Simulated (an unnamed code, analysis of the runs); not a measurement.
# Conductance against twist: 4,4'-biphenylene with isocyanide ends, rings twisted by 0 degrees, between Cu (111) faces with adatoms, and onwards

Wanted: G at twists from flat to perpendicular.

Calculated with the unnamed code; DFT PBE, plane waves, PAW; transmission of a junction between electrodes.

## Step 1: The starting structure

The cell holds 71 atoms: 47 Cu, 14 C, 2 N and 8 H. Its edges and angles: a = 7.700 Å, b = 7.700 Å, c = 28.468 Å, α = 90.0°, β = 90.0°, γ = 60.0°. Electrodes: Cu (111) 3x3 face with an adatom; the apex atoms were set 16.187 Å apart; the free molecule is [C-]#[N+]c1ccc(-c2ccc([N+]#[C-])cc2)cc1. Regions: lower lead, 28 atoms (28 Cu); bridge, 24 atoms (14 C, 2 N and 8 H); upper lead, 19 atoms (19 Cu). The structure is stacked along c, and the current runs across the ab planes.

## Step 2: Transmission, twist 0 degree

The cell is now read as a scatterer between two semi-infinite leads, named by two sites one period apart. The scattering states in its self-consistent potential are matched to the leads' states at each energy. A mesh across the current samples the surface zone of the faces.

input.yaml reads:

```yaml
crystal:
  lattice:
    - [7.7003928471, 0.0, 0.0]
    - [3.8501964236, 6.6687358247, 0.0]
    - [0.0, 0.0, 28.4679397668]
  atoms:
    - { symbol: Cu, position: [0.833333333, 0.833333333, 0.0] }
    - { symbol: Cu, position: [0.833333333, 0.166666667, 0.0] }
    - { symbol: Cu, position: [0.833333333, 0.5, 0.0] }
    - { symbol: Cu, position: [0.166666667, 0.833333333, 0.0] }
    - { symbol: Cu, position: [0.166666667, 0.166666667, 0.0] }
    - { symbol: Cu, position: [0.166666667, 0.5, 0.0] }
    - { symbol: Cu, position: [0.5, 0.833333333, 0.0] }
    - { symbol: Cu, position: [0.5, 0.166666667, 0.0] }
    - { symbol: Cu, position: [0.5, 0.5, 0.0] }
    - { symbol: Cu, position: [0.944444444, 0.944444444, 0.073619008] }
    - { symbol: Cu, position: [0.944444444, 0.277777778, 0.073619008] }
    - { symbol: Cu, position: [0.944444444, 0.611111111, 0.073619008] }
    - { symbol: Cu, position: [0.277777778, 0.944444444, 0.073619008] }
    - { symbol: Cu, position: [0.277777778, 0.277777778, 0.073619008] }
    - { symbol: Cu, position: [0.277777778, 0.611111111, 0.073619008] }
    - { symbol: Cu, position: [0.611111111, 0.944444444, 0.073619008] }
    - { symbol: Cu, position: [0.611111111, 0.277777778, 0.073619008] }
    - { symbol: Cu, position: [0.611111111, 0.611111111, 0.073619008] }
    - { symbol: Cu, position: [0.055555556, 0.055555556, 0.147238015] }
    - { symbol: Cu, position: [0.055555556, 0.388888889, 0.147238015] }
    - { symbol: Cu, position: [0.055555556, 0.722222222, 0.147238015] }
    - { symbol: Cu, position: [0.388888889, 0.055555556, 0.147238015] }
    - { symbol: Cu, position: [0.388888889, 0.388888889, 0.147238015] }
    - { symbol: Cu, position: [0.388888889, 0.722222222, 0.147238015] }
    - { symbol: Cu, position: [0.722222222, 0.055555556, 0.147238015] }
    - { symbol: Cu, position: [0.722222222, 0.388888889, 0.147238015] }
    - { symbol: Cu, position: [0.722222222, 0.722222222, 0.147238015] }
    - { symbol: Cu, position: [0.5, 0.5, 0.215703693] }
    - { symbol: C, position: [0.500000989, 0.499999972, 0.285845755] }
    - { symbol: "N", position: [0.500001569, 0.499999956, 0.327014023] }
    - { symbol: C, position: [0.500002117, 0.500000034, 0.375767096] }
    - { symbol: C, position: [0.681727235, 0.416576457, 0.399692121] }
    - { symbol: C, position: [0.681020354, 0.416968999, 0.44877383] }
    - { symbol: C, position: [0.500003152, 0.499998115, 0.474138645] }
    - { symbol: C, position: [0.318985383, 0.583028962, 0.448774011] }
    - { symbol: C, position: [0.31827752, 0.583423303, 0.39969231] }
    - { symbol: C, position: [0.500003253, 0.499996086, 0.52586137] }
    - { symbol: C, position: [0.68102432, 0.416894996, 0.551226168] }
    - { symbol: C, position: [0.681723767, 0.416642334, 0.600307874] }
    - { symbol: C, position: [0.500002415, 0.499995651, 0.624232905] }
    - { symbol: C, position: [0.318281584, 0.583348481, 0.600307707] }
    - { symbol: C, position: [0.318981839, 0.583096181, 0.551226014] }
    - { symbol: "N", position: [0.500001797, 0.499996625, 0.672985962] }
    - { symbol: C, position: [0.500001133, 0.499997873, 0.714154245] }
    - { symbol: H, position: [0.822615457, 0.351492517, 0.380576436] }
    - { symbol: H, position: [0.823710874, 0.349980961, 0.467330005] }
    - { symbol: H, position: [0.176295291, 0.65001607, 0.467330343] }
    - { symbol: H, position: [0.177388922, 0.648507521, 0.380576773] }
    - { symbol: H, position: [0.82354943, 0.353004695, 0.532669944] }
    - { symbol: H, position: [0.822564382, 0.352447618, 0.619423574] }
    - { symbol: H, position: [0.177440472, 0.647543118, 0.619423254] }
    - { symbol: H, position: [0.176457039, 0.646986915, 0.532669676] }
    - { symbol: Cu, position: [0.5, 0.5, 0.784296307] }
    - { symbol: Cu, position: [0.277777778, 0.277777778, 0.852761985] }
    - { symbol: Cu, position: [0.277777778, 0.611111111, 0.852761985] }
    - { symbol: Cu, position: [0.277777778, 0.944444444, 0.852761985] }
    - { symbol: Cu, position: [0.611111111, 0.277777778, 0.852761985] }
    - { symbol: Cu, position: [0.611111111, 0.611111111, 0.852761985] }
    - { symbol: Cu, position: [0.611111111, 0.944444444, 0.852761985] }
    - { symbol: Cu, position: [0.944444444, 0.277777778, 0.852761985] }
    - { symbol: Cu, position: [0.944444444, 0.611111111, 0.852761985] }
    - { symbol: Cu, position: [0.944444444, 0.944444444, 0.852761985] }
    - { symbol: Cu, position: [0.388888889, 0.388888889, 0.926380992] }
    - { symbol: Cu, position: [0.388888889, 0.722222222, 0.926380992] }
    - { symbol: Cu, position: [0.388888889, 0.055555556, 0.926380992] }
    - { symbol: Cu, position: [0.722222222, 0.388888889, 0.926380992] }
    - { symbol: Cu, position: [0.722222222, 0.722222222, 0.926380992] }
    - { symbol: Cu, position: [0.722222222, 0.055555556, 0.926380992] }
    - { symbol: Cu, position: [0.055555556, 0.388888889, 0.926380992] }
    - { symbol: Cu, position: [0.055555556, 0.722222222, 0.926380992] }
    - { symbol: Cu, position: [0.055555556, 0.055555556, 0.926380992] }
kpoints:
  mp_grid: { grid: [4, 4, 1] }
scf:
  occupations: { method: fermi_dirac, width: 0.1 }
hamiltonian:
  xc: pbe
output:
  transmission: { leads: [[62, 8]], e_range: [-1.0, 1.0], de: 0.05, kmesh: [4, 4] }
  dos: { projected: true, e_range: [-5, 4] }
  write_potential: true
  write_density: true
  volumetric_format: npy
```

Command:

```console
$ dft run input.yaml --threads 16 --pin off --max-ram 61440MiB --backend cuda --events-out ev --progress --plain --runs-dir out --max-vram 78GiB
```

Numbers of over 12 decimals in the logs are rounded to 6 here.

The program printed:

```text
Engine: dft, aarch64-unknown-linux-gnu
Pseudopotentials: kind: paw
Pseudopotential: Cu, paw, valence charge 19, recommended cutoff 420 eV (normal), Cu.paw
Pseudopotential: C, paw, valence charge 4, recommended cutoff 420 eV (normal), C.paw
Pseudopotential: N, paw, valence charge 5, recommended cutoff 420 eV (normal), N.paw
Pseudopotential: H, paw, valence charge 1, recommended cutoff 420 eV (normal), H.paw
Functional definition: PBE
  parameter kappa = 0.804
  parameter beta = 0.066725
  exchange = pbe_x(kappa = kappa, mu = beta*pi^2/3)
  correlation = pbe_c(beta = beta)
device memory: the entry about to start is reckoned to put 58.0 GiB on a device that reports 153.6 GiB free (of which the cap on the GPU budget leaves the run 78.0 GiB)
GPU FFT provider: cuFFT
GPU libraries: cuBLAS 13.8.1, cuFFT 12.4.0, cuSOLVER 12.3.2
GPU matrix products: emulated (plane waves: as basis.precision tells), large ones in fixed point in workspaces of 1.00 GiB
Crystal: 71 atoms, lattice volume = 1461.882 Å³
Basis set: ecut = 420 eV, 28517 PW (Γ)
Bands: 581, of which v1, the nominal top of the filled ones, is band 484 counted from 1 (483 counted from 0)
Symmetry: 1 space group operations
Space group: P1 (ITA 1), of the structure as read, at distance tolerance 1.1e-4 Å
k-points: 10 of 16 (time reversal used)
Non-local potential: Cu, projectors of the file, l = 0: 3, l = 1: 2, l = 2: 3, l = 3: 1
Non-local potential: C, projectors of the file, l = 0: 2, l = 1: 2, l = 2: 1
Non-local potential: N, projectors of the file, l = 0: 2, l = 1: 2, l = 2: 1
Non-local potential: H, projectors of the file, l = 0: 2, l = 1: 1
PAW form: soft (Blöchl's): semilocal exchange-correlation on the pseudo side does not see the compensation charge
PAW one-centre angular grid: Cu, 590 points (default); XC on 64 Gauss nodes
PAW one-centre angular grid: C, 110 points (default); XC on 64 Gauss nodes
PAW one-centre angular grid: N, 110 points (default); XC on 64 Gauss nodes
PAW one-centre angular grid: H, 110 points (default); XC on 64 Gauss nodes
Initial density: superposition of atomic densities (neutral atoms: chi_scale 0, normalization atom), corrected by the library's trained network
Initial wavefunctions: pseudopotential atomic-orbital guess
GPU buffer pool allocated for 559872 grid points (all kernels)
GPU transforms: local potential and band sums: pruned to the plane-wave sphere, on 54×54×192
Functional: x = pbe(κ = 0.804, μ = 0.219515), c = pbe(β = 0.066725)
SCF iter   1: F=—  HF=-315780.105427 eV  |F-HF|=—  |Δ(HF+E_count)|=         —  Δρ=3.60e-3  dr2=3.03e0  ethr=1.77e-3  ⟨swp⟩=6.0  Hψ=22363  notcnv=0  defer=453
preconditioner: auto → LDOS  [metal: Δε(μ)=0.161 eV  Ē_g=8.629 eV  σ=0.100 eV  W_gap=0.38  n_scr=400 (ndim 8)  ℏωp=23.6 eV  f_vac=0.471  D(μ)=16.73/eV (n_scr^D=66)  β→1.0]
SCF iter   2: F=—  HF=-315787.555249 eV  |F-HF|=—  |Δ(HF+E_count)|=    7.45e0  Δρ=3.51e-2  dr2=4.21e2  ethr=3.13e-4  ⟨swp⟩=2.6  Hψ=9928  notcnv=0  defer=684  recentre
SCF iter   3: F=—  HF=-315780.037530 eV  |F-HF|=—  |Δ(HF+E_count)|=    7.52e0  Δρ=2.94e-3  dr2=2.65e0  ethr=3.13e-4  ⟨swp⟩=3.0  Hψ=10005  notcnv=0  defer=584
SCF iter   4: F=—  HF=-315779.855990 eV  |F-HF|=—  |Δ(HF+E_count)|=   1.82e-1  Δρ=2.49e-3  dr2=2.08e0  ethr=2.74e-4  ⟨swp⟩=1.3  Hψ=6695  notcnv=0  defer=610
SCF iter   5: F=—  HF=-315779.627837 eV  |F-HF|=—  |Δ(HF+E_count)|=   2.28e-1  Δρ=1.97e-3  dr2=1.24e0  ethr=2.15e-4  ⟨swp⟩=2.0  Hψ=7129  notcnv=0  defer=622
SCF iter   6: F=—  HF=-315779.545280 eV  |F-HF|=—  |Δ(HF+E_count)|=   8.26e-2  Δρ=1.44e-3  dr2=8.51e-1  ethr=1.28e-4  ⟨swp⟩=1.7  Hψ=5622  notcnv=0  defer=626
SCF iter   7: F=—  HF=-315779.446413 eV  |F-HF|=—  |Δ(HF+E_count)|=   9.89e-2  Δρ=7.89e-4  dr2=1.60e-1  ethr=8.80e-5  ⟨swp⟩=1.9  Hψ=6266  notcnv=0  defer=619
SCF iter   8: F=—  HF=-315779.440795 eV  |F-HF|=—  |Δ(HF+E_count)|=   5.62e-3  Δρ=9.70e-4  dr2=2.04e-1  ethr=1.66e-5  ⟨swp⟩=2.0  Hψ=8704  notcnv=0  defer=609
SCF iter   9: F=—  HF=-315779.439141 eV  |F-HF|=—  |Δ(HF+E_count)|=   1.65e-3  Δρ=7.58e-4  dr2=1.21e-1  ethr=1.66e-5  ⟨swp⟩=1.5  Hψ=6319  notcnv=0  defer=606
SCF iter  10: F=—  HF=-315779.438925 eV  |F-HF|=—  |Δ(HF+E_count)|=   2.16e-4  Δρ=5.32e-4  dr2=8.64e-2  ethr=1.26e-5  ⟨swp⟩=1.0  Hψ=5629  notcnv=0  defer=607
SCF iter  11: F=—  HF=-315779.442719 eV  |F-HF|=—  |Δ(HF+E_count)|=   3.79e-3  Δρ=1.73e-4  dr2=4.91e-3  ethr=8.94e-6  ⟨swp⟩=1.0  Hψ=5164  notcnv=0  defer=607
SCF iter  12: F=—  HF=-315779.432610 eV  |F-HF|=—  |Δ(HF+E_count)|=   1.01e-2  Δρ=3.13e-5  dr2=1.47e-5  ethr=5.08e-7  ⟨swp⟩=1.2  Hψ=5166  notcnv=0  defer=607
SCF iter  13: F=—  HF=-315779.439097 eV  |F-HF|=—  |Δ(HF+E_count)|=   6.49e-3  Δρ=1.96e-5  dr2=5.68e-5  ethr=1.52e-9  ⟨swp⟩=3.0  Hψ=9189  notcnv=0  defer=605
SCF iter  14: F=—  HF=-315779.439096 eV  |F-HF|=—  |Δ(HF+E_count)|=   1.40e-6  Δρ=1.37e-5  dr2=2.41e-5  ethr=1.52e-9  ⟨swp⟩=2.0  Hψ=7959  notcnv=0  defer=605
SCF iter  15: F=—  HF=-315779.439095 eV  |F-HF|=—  |Δ(HF+E_count)|=   8.10e-7  Δρ=5.27e-6  dr2=4.17e-6  ethr=1.52e-9  ⟨swp⟩=1.0  Hψ=5233  notcnv=0  defer=605
SCF iter  16: F=-315779.439095 eV  HF=-315779.439095 eV  |F-HF|=4.64e-8  |Δ(HF+E_count)|=   1.23e-7  Δρ=2.09e-6  dr2=5.89e-8  ethr=1.03e-11  ⟨swp⟩=11.7  Hψ=24774  notcnv=0
SCF 1 converged in 16 iterations: F = -315779.439095 eV  dr2 = 5.89e-8
  greatest PAW one-centre occupation: 1.000 electrons in one spin orbital (limit 2), on the Cu atom at site 27 (counted from 0), in its partial waves of l = 0
transmission: 80 of 360 steps passed
transmission: 109 of 360 steps passed
[...]
transmission: 360 of 360 steps passed
WARN: The output density's exchange-correlation potential varies sharply where the density is thin. Do not read a vacuum level from v_tot or v_xc, or from such a field of the output density. On a cell that repeats whose density bears no net charge and no dipole along the vacuum's axis use v_es (v_loc + v_h of the components); under efield.dipole_correction with no amplitude use v_es + v_field, which holds any externa [...]
SCF converged after 16 iterations
Free energy (F): -315779.439095 eV
Harris-Foulkes:  -315779.439095 eV  (|F-HF|=4.64e-8)
Internal energy: -315778.780228 eV  (E = F + TS)
E sigma→0 (E₀):  -315779.109661 eV
Entropy (-TS):   -0.658867 eV (-9.280 meV/atom)
Fermi energy:    5.367225 eV
--- Per-component energies (eV) ---
  E_band       = -27233.585306
  E_kinetic    = 15699.967620
  E_local      = -2366309.136778  (includes V_loc(G=0)·N_el)
  E_nonlocal   = 18854.119910
  E_hartree    = 1166214.862539
  E_xc         = -5036.479438
  E_vxc        = -6458.018889  (∫ρ·V_xc dr)
  E_paw        = -79845.658741  (= ΣΔE_a)
  E_vpaw       = -21450.581068  (= ΣTr[D̂ρ^β])
  E_aug_tail   = 0.002660  (compensation charges beyond the density's cutoff)
  E_ewald      = 934643.542000
  E_smearing   = -0.658867  (= −TS)
  E_closure    = -0.000000  (closes the sum)
  Σ components = -315779.439095   (vs F -315779.439095, Δ=0.00e0)
--- Band table (eV; the first three rows and the last of 10) ---
  k-point 0: bands = [... 480 lower, 4.2205, 4.2212, 4.4016, 4.7539, 5.4624, 5.5130, 5.5152, 5.5903, ... 93 higher]
  k-point 1: bands = [... 480 lower, 4.7299, 4.9583, 4.9617, 5.1578, 5.2610, 5.2780, 5.4758, 5.5930, ... 93 higher]
  k-point 2: bands = [... 480 lower, 5.2217, 5.2654, 5.3740, 5.5424, 5.5507, 5.5596, 5.5715, 5.6823, ... 93 higher]
  k-point 9: bands = [... 480 lower, 5.2217, 5.2655, 5.3797, 5.5423, 5.5508, 5.5596, 5.5703, 5.6759, ... 93 higher]
--- Transmission ---
  basis      : 451 plane waves across, 36 finite elements along
  points     : 10, standing for a mesh of 4 x 4
  on the GPU : 10 of these points
  energies   : 41 from -1.000000 to 1.000000 eV about the Fermi level, 0.050000 eV apart; the leads are filled to 0.000000 eV, and channels, transmission and decay are at 0.000000 eV
  crystal 0  : Cu9, at the sites [62, 8], period 2.0958 Å, over 10.48 Å; its Hamiltonian steps by up to 45.7 meV: too much for a lead, lay more layers or, if its atoms are ordered, name the step of that order
    offset         : up to 0.0000 Å between an atom of the period and one for which it stands
    channels       : 7.312500e0 a spin
    conductance    : none, the energies end too early or step too widely for 300 K: set another output.transmission.e_range or a lower de, or, where they end at an eighth of basis.ecutwfc, a higher one
  junction   : crystal 0 to crystal 0, 0.35 to 26.72 Å
    transmission   : 2.484857e-2 a spin
    conductance    : none, the energies end too early or step too widely for 300 K: set another output.transmission.e_range or a lower de, or, where they end at an eighth of basis.ecutwfc, a higher one
```

Elapsed: 35 s, on 1 × NVIDIA GB200 with 16 threads of Arm Neoverse V2, shared host; peak memory 7.3 GiB.

This run has no spin polarisation although its electron count is odd.

Numbers from this step:

- energy at zero smearing: -315779.1097 eV
- transmission at the energy nearest the Fermi level, one spin: 0.02485
- step of the lead's Hamiltonian: 45.7 meV
- channels of the bulk lead, one spin, mean over the mesh: 7.312

The transmission, one spin by energy, zero at the Fermi level:

```csv
energy (eV),"transmission, one spin"
-1.000,2.6e-4
-0.900,3.0e-4
-0.800,3.6e-4
-0.700,4.4e-4
-0.600,5.7e-4
-0.500,8.5e-4
-0.450,0.00106
-0.350,0.00167
-0.250,0.00307
-0.150,0.00643
-0.050,0.0192
0.000,0.0249
0.050,0.0477
0.150,0.354
0.200,0.758
0.250,0.581
0.350,0.121
0.450,0.065
0.500,0.0557
0.600,0.0504
0.700,0.0549
0.800,0.0727
0.900,0.0846
1.000,0.122
```

The open channels of the lead, one spin by energy, zero at the Fermi level:

```csv
energy (eV),"open channels of the lead, one spin"
-1.000,5.69
-0.950,5.62
-0.850,5.81
-0.800,5.81
-0.700,5.81
-0.650,5.81
-0.600,5.81
-0.500,6.44
-0.450,6.56
-0.400,6.56
-0.300,6.56
-0.250,7.31
-0.150,7.69
-0.100,7.69
-0.050,7.31
0.000,7.31
0.050,7.31
0.100,7.31
0.150,7.31
0.250,7.31
0.300,7.31
0.400,7.31
0.450,7.31
0.500,7.31
0.600,7.31
0.650,7.31
0.700,7.31
0.800,7.31
0.850,7.31
0.950,7.31
1.000,7.31
```

The planar mean of the electrostatic potential energy, less the Fermi level oscillates, so the rows of the table below give means over windows of 1 Å about each position, cut where the curve ends. Its first 14 maxima inside the range that stand out by 2 % of the span (Å: eV): 1.0: 0.187, 3.1: 0.133, 5.5: 2.39, 7.3: 3.84, 8.7: 2.67, 9.9: 2.29, 12.0: 1.73, 14.2: 2.05, 16.5: 1.73, 18.4: 2.17, 19.7: 2.67, 21.4: 3.83, 23.0: 2.39, 25.2: -0.199. Its minima: 2.2: -16.7, 4.2: -17.0, 6.1: 1.95, 8.2: 1.95, 9.5: 1.68, 11.3: -0.995, 12.9: -0.980, 15.4: -1.02, 17.3: -1.04, 19.1: 1.62, 20.2: 2.04, 22.4: 1.95, 24.3: -17.0, 26.4: -17.2.

Planar mean of the electrostatic potential energy, less the Fermi level against z; means over each step:

z (Å), planar mean of the electrostatic potential energy, less the Fermi level (eV) and a bar from the least value:
```
        0      -14.0 
        1       -3.1 ###################
        2      -13.7 #
        3       -3.8 ##################
        4      -12.9 ##
        5       -3.2 ###################
        6        2.2 ############################
        7        3.4 ##############################
        8        2.5 #############################
        9        2.1 ############################
       10        1.8 ###########################
       11       -0.6 #######################
       12        0.9 ##########################
       13       -0.6 #######################
       14        1.3 ##########################
       15        0.0 ########################
       16        0.3 #########################
       17       -0.2 ########################
       18        0.7 #########################
       19        1.9 ###########################
       20        2.3 ############################
       21        3.4 ##############################
       22        2.5 #############################
       23        1.4 ###########################
       24      -11.8 ####
       25       -5.5 ###############
       26      -11.0 #####
       27       -6.9 ############
       28       -7.8 ###########
```

The transmission at the computed energy nearest the Fermi level is 0.0248. The value hangs on where a semilocal functional puts the molecule's levels, which is known only roughly. The lead's Hamiltonian steps by 45.7 meV, which the program calls too much for a lead.

## Step 3: Landauer integrals

This step: Landauer integrals over the computed T(E), interpolated linearly between its energies (analysis of the runs above).

Conductance and thermopower are moments of T(E) over the thermal window.

Numbers from this step:

| Property | Result |
| --- | --- |
| conductance at 300 K, interpolated from T(E) | 0.03559 G₀ |

T(E) held rigid; rough near sharp steps of T(E). Table of conductance at 300 K by shift of the leads' level:

```csv
shift of the leads' level (eV),conductance at 300 K (G₀)
-0.350,0.00178
-0.300,0.00238
-0.250,0.00333
-0.200,0.00485
-0.150,0.00746
-0.100,0.0122
-0.050,0.0203
0.000,0.0356
0.050,0.0762
0.100,0.182
0.150,0.382
0.200,0.553
0.250,0.498
0.300,0.305
0.350,0.163
0.400,0.0985
0.450,0.0712
0.500,0.0587
0.550,0.0531
0.600,0.0515
0.650,0.0527
```

The two levels move by half the bias each and T(E) is held rigid. Table of current from the zero-bias T(E) by bias:

```csv
bias (V),current from the zero-bias T(E) (μA)
0.000,0
0.100,0.307
0.200,0.840
0.300,1.95
0.400,3.83
0.500,5.96
0.600,7.54
0.700,8.42
0.800,8.92
0.900,9.24
1.000,9.50
1.100,9.71
1.200,9.92
1.300,10.1
1.400,10.3
```

(Continued in part 2 of 3.)

[Logs are printed without paths, hosts, clocks, repeated set-up lines and the standing remarks that a program may print on its own settings, such as how far it seeks lower states.]

[Hosts, paths, dates, database ids (printed as entryN), source tags and the programs' standing remarks are cut or masked in the printed files.]
